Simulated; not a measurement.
# Surface bands of Ge(111)-(1x1)-Sb, top site, H below

Aim: the slab bands of Ge(111)-(1x1)-Sb, top site, H below, with their weight on the outer layers.

Method: plane-wave DFT, PBE, built-in PAW, in the first sound run; inputs show where later runs differ.

## (1) The starting structure

The cell holds 12 atoms: 1 H, 10 Ge and 1 Sb. Its edges and angles: a = 4.002 Å, b = 4.002 Å, c = 35.978 Å, α = 90.0°, β = 90.0°, γ = 120.0°. Vacuum lies along c.

## (2) Relaxation

The structure is relaxed first, because levels and dipoles at a surface follow the positions of the outer atoms.

Input file input.yaml:

```yaml
crystal:
  lattice:
    - [4.00222438, 0.0, 0.0]
    - [-2.00111219, 3.46602799, 0.0]
    - [0.0, 0.0, 35.9781607254]
  atoms:
    - { symbol: H, position: [0.0, 0.0, 0.2501517537] }
    - { symbol: Ge, position: [0.0, 0.0, 0.2918437126] }
    - { symbol: Ge, position: [0.66666667, 0.33333333, 0.3145505607] }
    - { symbol: Ge, position: [0.66666667, 0.33333333, 0.3826711051] }
    - { symbol: Ge, position: [0.33333333, 0.66666667, 0.4053779532] }
    - { symbol: Ge, position: [0.33333333, 0.66666667, 0.4734984975] }
    - { symbol: Ge, position: [0.0, 0.0, 0.4962053456] }
    - { symbol: Ge, position: [0.0, 0.0, 0.56432589] }
    - { symbol: Ge, position: [0.66666667, 0.33333333, 0.5870327381] }
    - { symbol: Ge, position: [0.66666667, 0.33333333, 0.6551532824] }
    - { symbol: Ge, position: [0.33333333, 0.66666667, 0.6778601305] }
    - { symbol: Sb, position: [0.33333333, 0.66666667, 0.7498482463] }
kpoints:
  mp_grid: { grid: [12, 12, 1] }
hamiltonian:
  xc: pbe
scf:
  occupations: { method: fermi_dirac, width: 0.1 }
  convergence: { dr2_threshold: 1.0e-08 }
efield:
  axis: 3
  dipole_correction: true
  ramp_position: 0.97
  ramp_width: 0.06
relax:
  f_tol: 0.01
  max_steps: 60
  constraints: [{ sites: [1, 2, 3, 4] }]
output:
  write_potential: true
  write_density: true
  volumetric_format: npy
```

Run with:

```console
dft run input.yaml --threads 4 --pin off --max-ram 12288MiB --backend cpu --events-out ev --progress --plain --runs-dir out
```

Numbers of over 12 decimals in the logs are rounded to 6 here.

Log:

```text
Engine: dft, aarch64-unknown-linux-gnu
Pseudopotentials: kind: paw
Pseudopotential: H, paw, valence charge 1, recommended cutoff 420 eV (normal), H.paw
Pseudopotential: Ge, paw, valence charge 14, recommended cutoff 420 eV (normal), Ge.paw
Pseudopotential: Sb, paw, valence charge 15, recommended cutoff 420 eV (normal), Sb.paw
Functional definition: PBE
  parameter kappa = 0.804
  parameter beta = 0.066725
  exchange = pbe_x(kappa = kappa, mu = beta*pi^2/3)
  correlation = pbe_c(beta = beta)
Crystal: 12 atoms, lattice volume = 499.083 Å³
Basis set: ecut = 420 eV, 9841 PW (Γ), exchange–correlation on 54×54×486 points (8 copies of the dense FFT grid, shifted against one another)
Bands: 94, of which v1, the nominal top of the filled ones, is band 78 counted from 1 (77 counted from 0)
Symmetry: 6 space group operations
Space group: P3m1 (ITA 156), of the structure as read, at distance tolerance 7.9e-5 Å
k-points: 19 of 144 (time reversal used)
Non-local potential: H, projectors of the file, l = 0: 2, l = 1: 1
Non-local potential: Ge, projectors of the file, l = 0: 2, l = 1: 2, l = 2: 3, l = 3: 1
Non-local potential: Sb, projectors of the file, l = 0: 2, l = 1: 2, l = 2: 2, l = 3: 2
PAW form: soft (Blöchl's): semilocal exchange-correlation on the pseudo side does not see the compensation charge
PAW one-centre angular grid: H, 110 points (default); XC on 64 Gauss nodes
PAW one-centre angular grid: Ge, 590 points (default); XC on 64 Gauss nodes
PAW one-centre angular grid: Sb, 590 points (default); XC on 64 Gauss nodes
Initial density: superposition of atomic densities (neutral atoms: chi_scale 0, normalization atom), corrected by the library's trained network
Initial wavefunctions: pseudopotential atomic-orbital guess
Functional: x = pbe(κ = 0.804, μ = 0.219515), c = pbe(β = 0.066725)
SCF iter   1: F=—  HF=-49449.080883 eV  |F-HF|=—  |Δ(HF+E_count)|=         —  Δρ=1.42e-3  dr2=1.37e-1  ethr=1.77e-3  p=-0.050 e·Å  D=-1.82e-2 V/Å  ΔV_dip=0.65 eV  dr2_dipole=1.04e-1  V_vac-E_F(+/−)=4.68/4.03 eV  ⟨swp⟩=6.5  Hψ=6745  notcnv=0  defer=13
efield: sawtooth ramp at fractional position 0.9700 (set: `efield.ramp_position`, or a place that a band, a saddle search or an elastic batch's reference lends), width 0.0600; the density the first Hamiltonian is built on has a dipole p = -0.050 e·Å; the dipole correction subtracts the counter field D = -1.82e-2 V/Å, which shifts the + side's vacuum level by +0.65 eV against the − side's; the planar-averaged density in the ramp window peaks in size at 2.7e-5 e/Å³
preconditioner: auto → LDOS  [metal: Δε(μ)=0.081 eV  Ē_g=21.725 eV  σ=0.100 eV  W_gap=0.20  n_scr=114 (ndim 8)  ℏωp=20.1 eV  f_vac=0.449  D(μ)=1.18/eV (n_scr^D=6)  β→1.0]
SCF iter   2: F=—  HF=-49449.159571 eV  |F-HF|=—  |Δ(HF+E_count)|=   7.87e-2  Δρ=2.78e-3  dr2=1.31e0  ethr=8.79e-5  p=0.067 e·Å  D=2.43e-2 V/Å  ΔV_dip=-0.87 eV  dr2_dipole=1.13e0  V_vac-E_F(+/−)=4.32/5.20 eV  ⟨swp⟩=2.9  Hψ=2586  notcnv=0  defer=66
SCF iter   3: F=—  HF=-49449.070429 eV  |F-HF|=—  |Δ(HF+E_count)|=   8.91e-2  Δρ=7.38e-4  dr2=4.58e-2  ethr=8.79e-5  p=-0.041 e·Å  D=-1.49e-2 V/Å  ΔV_dip=0.54 eV  dr2_dipole=8.79e-3  V_vac-E_F(+/−)=4.46/3.92 eV  ⟨swp⟩=3.0  Hψ=3751  notcnv=0  defer=51
SCF iter   4: F=—  HF=-49449.066008 eV  |F-HF|=—  |Δ(HF+E_count)|=   4.42e-3  Δρ=2.94e-4  dr2=9.57e-3  ethr=2.94e-5  p=-0.026 e·Å  D=-9.40e-3 V/Å  ΔV_dip=0.34 eV  dr2_dipole=4.76e-3  V_vac-E_F(+/−)=4.53/4.19 eV  ⟨swp⟩=1.7  Hψ=2128  notcnv=0  defer=48
SCF iter   5: F=—  HF=-49449.065531 eV  |F-HF|=—  |Δ(HF+E_count)|=   4.77e-4  Δρ=1.77e-4  dr2=2.05e-3  ethr=6.13e-6  p=-0.029 e·Å  D=-1.06e-2 V/Å  ΔV_dip=0.38 eV  dr2_dipole=1.58e-3  V_vac-E_F(+/−)=4.52/4.14 eV  ⟨swp⟩=2.0  Hψ=1962  notcnv=0  defer=48
SCF iter   6: F=—  HF=-49449.065289 eV  |F-HF|=—  |Δ(HF+E_count)|=   2.42e-4  Δρ=7.15e-5  dr2=4.52e-4  ethr=1.32e-6  p=-0.025 e·Å  D=-9.19e-3 V/Å  ΔV_dip=0.33 eV  dr2_dipole=2.72e-4  V_vac-E_F(+/−)=4.51/4.18 eV  ⟨swp⟩=2.0  Hψ=2007  notcnv=0  defer=48
SCF iter   7: F=—  HF=-49449.065255 eV  |F-HF|=—  |Δ(HF+E_count)|=   3.44e-5  Δρ=3.01e-5  dr2=1.17e-5  ethr=2.90e-7  p=-0.025 e·Å  D=-8.94e-3 V/Å  ΔV_dip=0.32 eV  dr2_dipole=2.41e-6  V_vac-E_F(+/−)=4.51/4.19 eV  ⟨swp⟩=2.0  Hψ=1915  notcnv=0  defer=47
SCF iter   8: F=—  HF=-49449.065056 eV  |F-HF|=—  |Δ(HF+E_count)|=   1.99e-4  Δρ=1.23e-5  dr2=5.68e-6  ethr=7.49e-9  p=-0.024 e·Å  D=-8.85e-3 V/Å  ΔV_dip=0.32 eV  dr2_dipole=3.83e-6  V_vac-E_F(+/−)=4.52/4.20 eV  ⟨swp⟩=2.0  Hψ=2216  notcnv=0  defer=53
SCF iter   9: F=—  HF=-49449.065056 eV  |F-HF|=—  |Δ(HF+E_count)|=   3.00e-7  Δρ=5.84e-6  dr2=1.64e-6  ethr=3.64e-9  p=-0.025 e·Å  D=-8.89e-3 V/Å  ΔV_dip=0.32 eV  dr2_dipole=1.17e-6  V_vac-E_F(+/−)=4.52/4.20 eV  ⟨swp⟩=1.1  Hψ=1755  notcnv=0  defer=53
SCF iter  10: F=—  HF=-49449.065056 eV  |F-HF|=—  |Δ(HF+E_count)|=   8.20e-8  Δρ=2.17e-6  dr2=9.46e-8  ethr=1.05e-9  p=-0.025 e·Å  D=-8.92e-3 V/Å  ΔV_dip=0.32 eV  dr2_dipole=4.06e-8  V_vac-E_F(+/−)=4.52/4.20 eV  ⟨swp⟩=1.2  Hψ=1728  notcnv=0  defer=53
SCF iter  11: F=—  HF=-49449.065056 eV  |F-HF|=—  |Δ(HF+E_count)|=   4.58e-8  Δρ=8.17e-7  dr2=1.89e-8  ethr=6.06e-11  p=-0.025 e·Å  D=-8.93e-3 V/Å  ΔV_dip=0.32 eV  dr2_dipole=2.99e-9  V_vac-E_F(+/−)=4.52/4.20 eV  ⟨swp⟩=2.0  Hψ=2073  notcnv=0  defer=53
SCF iter  12: F=-49449.065056 eV  HF=-49449.065056 eV  |F-HF|=1.19e-9  |Δ(HF+E_count)|=  9.24e-10  Δρ=4.56e-7  dr2=2.22e-9  ethr=6.41e-12  p=-0.025 e·Å  D=-8.93e-3 V/Å  ΔV_dip=0.32 eV  dr2_dipole=1.74e-10  V_vac-E_F(+/−)=4.52/4.20 eV  ⟨swp⟩=8.1  Hψ=9247  notcnv=0
SCF 1 converged in 12 iterations: F = -49449.065056 eV  dr2 = 2.22e-9
  greatest PAW one-centre occupation: 0.998 electrons in one spin orbital (limit 2), on the Ge atom at site 9 (counted from 0), in its partial waves of l = 2
relax step   1: F+E_penalty+E_count = -49449.06505643 eV  Δ(F+E_penalty+E_count) = +0.000e0 eV  max|allowed force component| = 9.329e-1 eV/Å  Δτ_max = 0.0000 Å  (12 SCF iters, accepted)
Initial density: handed on by an earlier stage of this run
Initial wavefunctions: those handed on with the density
iter 1 solved again at ethr=4.32e-5 eV; its pass at ethr=3.10e-3 eV (dr2=6.74e-2 eV) is discarded
SCF iter   1: F=—  HF=-49449.136399 eV  |F-HF|=—  |Δ(HF+E_count)|=         —  Δρ=4.46e-3  dr2=7.18e-2  ethr=4.32e-5  p=-0.025 e·Å  D=-8.93e-3 V/Å  ΔV_dip=0.32 eV  dr2_dipole=3.43e-3  V_vac-E_F(+/−)=4.52/4.20 eV  ⟨swp⟩=1.9  Hψ=6008  notcnv=0  defer=59
[...]
SCF iter  11: F=-49449.146081 eV  HF=-49449.146081 eV  |F-HF|=2.98e-9  |Δ(HF+E_count)|=   1.42e-9  Δρ=5.08e-7  dr2=3.30e-9  ethr=6.41e-12  p=-0.016 e·Å  D=-5.92e-3 V/Å  ΔV_dip=0.21 eV  dr2_dipole=6.36e-11  V_vac-E_F(+/−)=4.46/4.25 eV  ⟨swp⟩=6.1  Hψ=9638  notcnv=0
SCF 3 converged in 11 iterations: F = -49449.146081 eV  dr2 = 3.30e-9
relax step   3: F+E_penalty+E_count = -49449.14608148 eV  Δ(F+E_penalty+E_count) = -1.391e-2 eV  max|allowed force component| = 7.520e-2 eV/Å  Δτ_max = 0.1035 Å  (11 SCF iters, accepted)
[...]
relax step   4: F+E_penalty+E_count = -49449.14685294 eV  Δ(F+E_penalty+E_count) = -7.715e-4 eV  max|allowed force component| = 1.221e-2 eV/Å  Δτ_max = 0.0201 Å  (9 SCF iters, accepted)
SCF iter   1: F=—  HF=-49449.147068 eV  |F-HF|=—  |Δ(HF+E_count)|=         —  Δρ=1.79e-4  dr2=1.07e-4  ethr=5.95e-7  p=-0.016 e·Å  D=-5.89e-3 V/Å  ΔV_dip=0.21 eV  dr2_dipole=1.64e-5  V_vac-E_F(+/−)=4.47/4.26 eV  ⟨swp⟩=2.2  Hψ=3255  notcnv=0  defer=63
efield: sawtooth ramp at fractional position 0.9700 (set: `efield.ramp_position`, or a place that a band, a saddle search or an elastic batch's reference lends), width 0.0600; the density the first Hamiltonian is built on has a dipole p = -0.016 e·Å; the dipole correction subtracts the counter field D = -5.89e-3 V/Å, which shifts the + side's vacuum level by +0.21 eV against the − side's; the planar-averaged density in the ramp window peaks in size at 9.3e-6 e/Å³
preconditioner: auto → LDOS  [metal: Δε(μ)=0.085 eV  Ē_g=21.648 eV  σ=0.100 eV  W_gap=0.21  n_scr=114 (ndim 8)  ℏωp=20.1 eV  f_vac=0.439  D(μ)=1.43/eV (n_scr^D=8)  β→1.0]
SCF iter   2: F=—  HF=-49449.147073 eV  |F-HF|=—  |Δ(HF+E_count)|=   5.47e-6  Δρ=4.70e-5  dr2=4.76e-5  ethr=6.86e-8  p=-0.017 e·Å  D=-6.01e-3 V/Å  ΔV_dip=0.22 eV  dr2_dipole=1.23e-5  V_vac-E_F(+/−)=4.47/4.25 eV  ⟨swp⟩=2.0  Hψ=3555  notcnv=0  defer=63
SCF iter   3: F=—  HF=-49449.146744 eV  |F-HF|=—  |Δ(HF+E_count)|=   3.29e-4  Δρ=2.09e-5  dr2=1.33e-5  ethr=3.05e-8  p=-0.016 e·Å  D=-5.92e-3 V/Å  ΔV_dip=0.21 eV  dr2_dipole=2.32e-6  V_vac-E_F(+/−)=4.47/4.25 eV  ⟨swp⟩=2.0  Hψ=3216  notcnv=0  defer=63
SCF iter   4: F=—  HF=-49449.146878 eV  |F-HF|=—  |Δ(HF+E_count)|=   1.34e-4  Δρ=8.36e-6  dr2=1.99e-6  ethr=8.52e-9  p=-0.016 e·Å  D=-5.92e-3 V/Å  ΔV_dip=0.21 eV  dr2_dipole=1.72e-7  V_vac-E_F(+/−)=4.47/4.25 eV  ⟨swp⟩=2.0  Hψ=3148  notcnv=0  defer=63
SCF iter   5: F=—  HF=-49449.146878 eV  |F-HF|=—  |Δ(HF+E_count)|=   3.22e-7  Δρ=1.95e-6  dr2=8.85e-8  ethr=1.27e-9  p=-0.016 e·Å  D=-5.94e-3 V/Å  ΔV_dip=0.21 eV  dr2_dipole=9.83e-9  V_vac-E_F(+/−)=4.47/4.25 eV  ⟨swp⟩=2.0  Hψ=3150  notcnv=0  defer=63
SCF iter   6: F=—  HF=-49449.146878 eV  |F-HF|=—  |Δ(HF+E_count)|=   6.07e-9  Δρ=1.06e-6  dr2=3.49e-8  ethr=5.67e-11  p=-0.016 e·Å  D=-5.93e-3 V/Å  ΔV_dip=0.21 eV  dr2_dipole=1.23e-8  V_vac-E_F(+/−)=4.47/4.25 eV  ⟨swp⟩=2.0  Hψ=2008  notcnv=0  defer=63
SCF iter   7: F=-49449.146878 eV  HF=-49449.146878 eV  |F-HF|=2.59e-9  |Δ(HF+E_count)|=  8.15e-10  Δρ=5.71e-7  dr2=5.39e-9  ethr=6.41e-12  p=-0.016 e·Å  D=-5.94e-3 V/Å  ΔV_dip=0.21 eV  dr2_dipole=1.62e-11  V_vac-E_F(+/−)=4.47/4.25 eV  ⟨swp⟩=6.9  Hψ=9812  notcnv=0
SCF 5 converged in 7 iterations: F = -49449.146878 eV  dr2 = 5.39e-9
relax step   5: F+E_penalty+E_count = -49449.14687803 eV  Δ(F+E_penalty+E_count) = -2.509e-5 eV  max|allowed force component| = 2.354e-3 eV/Å  Δτ_max = 0.0049 Å  (7 SCF iters, accepted)
NSCF: frozen V_eff on 19 k-points
the band table was solved once a step of the walk had ended and its energy, with any forces and stress, was formed, with the checks that follow a solve (8424 applications of the Hamiltonian). They found nothing against the state; the energy, forces and stress were not computed again (output.eigenvalues in the input reference)
WARN: The output density's exchange-correlation potential varies sharply where the density is thin. Do not read a vacuum level from v_tot or v_xc, or from such a field of the output density. On a cell that repeats whose density bears no net charge and no dipole along the vacuum's axis use v_es (v_loc + v_h of the components); under efield.dipole_correction with no amplitude use v_es + v_field, which holds any externa [...]
SCF converged after 7 iterations
Free energy (F): -49449.146878 eV
Harris-Foulkes:  -49449.146878 eV  (|F-HF|=2.59e-9)
Internal energy: -49449.102671 eV  (E = F + TS)
E sigma→0 (E₀):  -49449.124775 eV
Entropy (-TS):   -0.044207 eV (-3.684 meV/atom)
Fermi energy:    2.324800 eV
Dipole field:    D = -0.005932 V/Å  (p = -0.016361 e·Å, saw-weighted, corrected)
Work function:   Φ+ = 4.4665 eV   Φ− = 4.2530 eV
Levels:          The Fermi level and band energies are counted from a zero that moves with the ramp; work functions are not
--- Per-component energies (eV) ---
  E_band       = -2623.010010
  E_kinetic    = 1329.061767
  E_local      = -247321.120719  (includes V_loc(G=0)·N_el)
  E_nonlocal   = 4547.780479
  E_hartree    = 121596.431369
  E_xc         = -899.687706
  E_vxc        = -749.180421  (∫ρ·V_xc dr)
  E_paw        = -24773.625265  (= ΣΔE_a)
  E_vpaw       = -3622.839814  (= ΣTr[D̂ρ^β])
  E_aug_tail   = 0.001985  (compensation charges beyond the density's cutoff)
  E_efield     = 0.000049  (sawtooth field / dipole correction)
  E_vefield    = 0.394687  (∫n·V_field dr)
  E_ewald      = 96072.055371
  E_smearing   = -0.044207  (= −TS)
  E_closure    = -0.000000  (closes the sum)
  Σ components = -49449.146878   (vs F -49449.146878, Δ=0.00e0)
--- Forces (eV/Å), atoms counted from 1 ---
  atom   1  H     -0.00000000    -0.00000000    -0.00001159
  atom   2  Ge     0.00000000     0.00000000    -0.00968340
  atom   3  Ge     0.00000000    -0.00000000    -0.19747037
  atom   4  Ge     0.00000000     0.00000000    -0.07328777
  atom   5  Ge     0.00000000    -0.00000000     0.27951800
  atom   6  Ge    -0.00000000     0.00000000     0.00235432
  atom   7  Ge     0.00000000    -0.00000000    -0.00195466
  atom   8  Ge     0.00000000     0.00000000     0.00038765
  atom   9  Ge     0.00000000    -0.00000000    -0.00047243
  atom  10  Ge     0.00000000     0.00000000     0.00040139
  atom  11  Ge    -0.00000000    -0.00000000     0.00016267
  atom  12  Sb    -0.00000000     0.00000000     0.00001167
  max |Σ_I F_I| component: 4.45e-5 eV/Å
--- Band table (eV; the first three rows and the last of 19) ---
  k-point 0: bands = [... 74 lower, 2.0612, 2.3784, 2.3784, 2.7245, 2.7404, 3.0276, 3.2869, 3.3903, ... 12 higher]
  k-point 1: bands = [... 74 lower, 1.6851, 1.9235, 2.2493, 3.4057, 3.4766, 3.7586, 3.8704, 3.9699, ... 12 higher]
  k-point 2: bands = [... 74 lower, 1.4407, 1.5849, 1.9241, 2.8425, 3.6420, 4.0728, 4.1003, 4.1782, ... 12 higher]
  k-point 18: bands = [... 74 lower, -0.1347, -0.1181, 0.4850, 1.0335, 1.1057, 4.1567, 4.2178, 4.2861, ... 12 higher]
--- Relaxed structure (5 steps of the walk, 5 accepted, 0 SCFs on fresh bases) ---
  F+E_penalty+E_count = -49449.14687803 eV   max|allowed force component| = 2.354e-3 eV/Å
  atoms:
    - { symbol: H, position: [-1.3619580929189386e-18, -6.101823884566356e-19, 0.248563] }
    - { symbol: Ge, position: [0.0, 0.0, 0.2918437126] }
    - { symbol: Ge, position: [0.666667, 0.333333, 0.3145505607] }
    - { symbol: Ge, position: [0.666667, 0.333333, 0.3826711051] }
    - { symbol: Ge, position: [0.333333, 0.666667, 0.4053779532] }
    - { symbol: Ge, position: [0.333333, 0.666667, 0.474519] }
    - { symbol: Ge, position: [1.943543932518552e-18, 8.707435896745725e-19, 0.498472] }
    - { symbol: Ge, position: [2.7752974579196158e-18, 1.243384536099533e-18, 0.567563] }
    - { symbol: Ge, position: [0.666667, 0.333333, 0.591585] }
    - { symbol: Ge, position: [0.666667, 0.333333, 0.660845] }
    - { symbol: Ge, position: [0.333333, 0.666667, 0.685634] }
    - { symbol: Sb, position: [0.333333, 0.666667, 0.758496] }
```

It took 2.6 min on 4 threads of Arm Neoverse V1, shared host; peak memory 1.6 GiB.

Step by step:

| step | energy less that of the first step (eV) | largest force component (eV/Å) |
| --- | --- | --- |
| 1 | 0.0000 | 0.9329 |
| 2 | -0.0671 | 0.2569 |
| 3 | -0.0810 | 0.0752 |
| 4 | -0.0818 | 0.0122 |
| 5 | -0.0818 | 0.0024 |

Forces are held to the 6 operations that the run works with; a distortion that breaks them can't arise in this run.

The atoms that moved most (Å):

| atom | dx | dy | dz | length |
| --- | --- | --- | --- | --- |
| Sb12 | 0.000 | 0.000 | 0.311 | 0.311 |
| Ge11 | 0.000 | 0.000 | 0.280 | 0.280 |
| Ge10 | 0.000 | 0.000 | 0.205 | 0.205 |
| Ge9 | 0.000 | 0.000 | 0.164 | 0.164 |
| Ge8 | 0.000 | 0.000 | 0.116 | 0.116 |
| Ge7 | 0.000 | 0.000 | 0.082 | 0.082 |
| H1 | 0.000 | 0.000 | -0.057 | 0.057 |
| Ge6 | 0.000 | 0.000 | 0.037 | 0.037 |

Numbers from this step:

```yaml
energy_at_zero_smearing: -49449.1248 eV
work_function_upper_face: 4.466 eV
work_function_lower_face: 4.253 eV
dipole_along_the_normal: -0.01636 e·Å
step_between_the_vacuum_levels: 0.2135 eV
```

The relaxation took 5 steps and lowered the energy by 0.082 eV; the largest force on the free atoms ends at 0.0024 eV/Å.

The work function of the upper face is 4.47 eV.

[end of part 1 of 3]

[Logs are printed without paths, hosts, clocks, repeated set-up lines and the standing remarks that a program may print on its own settings, such as how far it seeks lower states.]

[Hosts, paths, dates, database ids (printed as entryN), source tags and the programs' standing remarks are cut or masked in the printed files.]

[Maps of the electrostatic potential energy from the program leave out the sawtooth potential of an applied field or a dipole correction, so their vacuum need not be flat; planar profiles and work functions include it.]
